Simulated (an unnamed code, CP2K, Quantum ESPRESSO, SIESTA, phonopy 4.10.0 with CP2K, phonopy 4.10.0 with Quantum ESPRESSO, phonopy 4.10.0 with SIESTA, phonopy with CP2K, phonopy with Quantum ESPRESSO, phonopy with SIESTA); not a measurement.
**Cs3SI (Pm-3m): zone-centre modes from displaced atoms**

Wanted: relaxed cell and Γ modes of Cs3SI (Pm-3m), from more than one program.

Method: DFT LDA, scalar-relativistic, plane waves, JTH PAW pseudopotentials (first level), in Quantum ESPRESSO 7.5.

The structure was built from a prototype and need not be the compound's stable phase.

## 1. The structure

It takes space group Pm-3m (No. 221, cubic). The conventional cell has a = 6.669 Å, b = 6.669 Å, c = 6.669 Å, α = 90.00°, β = 90.00°, γ = 90.00°. Nearest to I lie 12 Cs at 4.72 Å. S has 6 Cs at 3.33 Å nearest. Cs has 2 S at 3.33 Å and 8 Cs at 4.72 Å and 4 I at 4.72 Å nearest. Farther neighbours and most contacts between anions are not listed.

## 2. A first look

A cheap run with smearing and empty bands tells whether the crystal has a gap, which sets the smearing width and the k meshes later on.

This step: DFT LDA, scalar-relativistic, plane waves, PAW; PAW set soft_1 (unnamed code).

Contents of input.yaml:

```yaml
crystal:
  lattice:
    - [6.669, 0.0, 0.0]
    - [0.0, 6.669, 0.0]
    - [0.0, 0.0, 6.669]
  atoms:
    - { symbol: I, position: [0.0, 0.0, 0.0] }
    - { symbol: S, position: [0.5, 0.5, 0.5] }
    - { symbol: Cs, position: [0.5, 0.5, 0.0] }
    - { symbol: Cs, position: [0.5, 0.0, 0.5] }
    - { symbol: Cs, position: [0.0, 0.5, 0.5] }
kpoints:
  mp_grid: { grid: [4, 4, 4] }
hamiltonian:
  xc: lda
  pseudopotentials: { kind: paw, paw: { folder: soft_1 }, xc_functional: pbe }
scf:
  occupations: { method: gaussian, width: 0.1 }
output:
  forces: true
  stress: true
  eigenvalues: true
```

The run is started by

```console
$ dft run input.yaml --threads 4 --pin off --max-ram 9216MiB --backend cpu --events-out ev --progress --plain --runs-dir out
```

Then come: the level's own cell, Quantum ESPRESSO LDA; displaced cells, Quantum ESPRESSO LDA (own cell); from forces to phonons, Quantum ESPRESSO LDA (own cell); displaced cells, SIESTA LDA DZP; force constants by phonopy, SIESTA LDA DZP; side by side: Quantum ESPRESSO LDA JTH PAW 40 (own cell) and SIESTA LDA DZP; forces on displaced atoms, CP2K GFN1-xTB; from forces to phonons, CP2K GFN1-xTB; side by side: Quantum ESPRESSO LDA JTH PAW 40 (own cell) and CP2K GFN1-xTB; all levels side by side. Settings of the main run: X LDA, P JTH PAW, cutoff 40 Ry, smearing width 0.002 Ry, 4×4×4 k-mesh, own relaxed cell on, 1×1×1 supercell, displacement 0.01 Å, n displaced cells 3.

**Question.** What will these runs give for the highest and lowest optical mode, Quantum ESPRESSO LDA JTH PAW 40 (own cell); and highest optical zone-centre mode (first level)?

With Quantum ESPRESSO LDA the optical modes of Cs3SI at the zone centre run from 37i to 167 cm⁻¹, so the structure is a saddle point at this level. Without the LO-TO term the highest polar mode is the transverse one. In the first level's cell, SIESTA LDA DZP misses Quantum ESPRESSO LDA JTH PAW 40 by 19 %, and CP2K GFN1-xTB, the farthest, misses it by 43 % of its highest frequency (root mean square). SIESTA LDA DZP and CP2K GFN1-xTB stand 47 % apart by the same measure.

| Quantity | Value |
| --- | --- |
| highest and lowest optical mode, Quantum ESPRESSO LDA JTH PAW 40 (own cell) | 167 and -37 cm⁻¹ |
| highest and lowest optical mode, SIESTA LDA DZP | 227 and -34 cm⁻¹ |
| highest and lowest optical mode, CP2K GFN1-xTB | 139 and 48 cm⁻¹ |
| highest optical zone-centre mode (no LO-TO term) (first level) | 167.3 cm⁻¹ |

Imaginary modes count as negative numbers here; near zero a small change of the force constants moves a frequency far, so these shares overstate differences in soft modes and another measure could rank the levels otherwise. Only Quantum ESPRESSO LDA JTH PAW 40 (own cell) and SIESTA LDA DZP have imaginary modes at the zone centre. No LO-TO term was added to the displaced-cell results, so polar modes near Γ lack their splitting. Fitted and semiempirical models are trusted only near the systems that they were fitted to. These are harmonic frequencies at zero temperature: anharmonic shifts and linewidths and thermal expansion are left out. Spin-orbit coupling is left out, which can matter for the heavy elements here. The unnamed code's run uses PAW files made for PBE under another functional. The structure is a hypothetical one, built on a prototype.

Measured cost (Cs3SI, 5 atoms, k-mesh 4×4×4), on 4 threads of Arm Neoverse V1, shared host:

| program | run | level | cutoff | basis | supercell | wall time |
| --- | --- | --- | --- | --- | --- | --- |
| unnamed code | SCF | LDA | 420 eV | – | – | 2.1 s |

[Host names and launcher messages were left out of these logs when they were recorded.]

[Logs are printed without paths, hosts, clocks, repeated set-up lines and the standing remarks that a program may print on its own settings, such as how far it seeks lower states.]

[Hosts, paths, dates, database ids (printed as entryN), source tags and the programs' standing remarks are cut or masked in the printed files.]
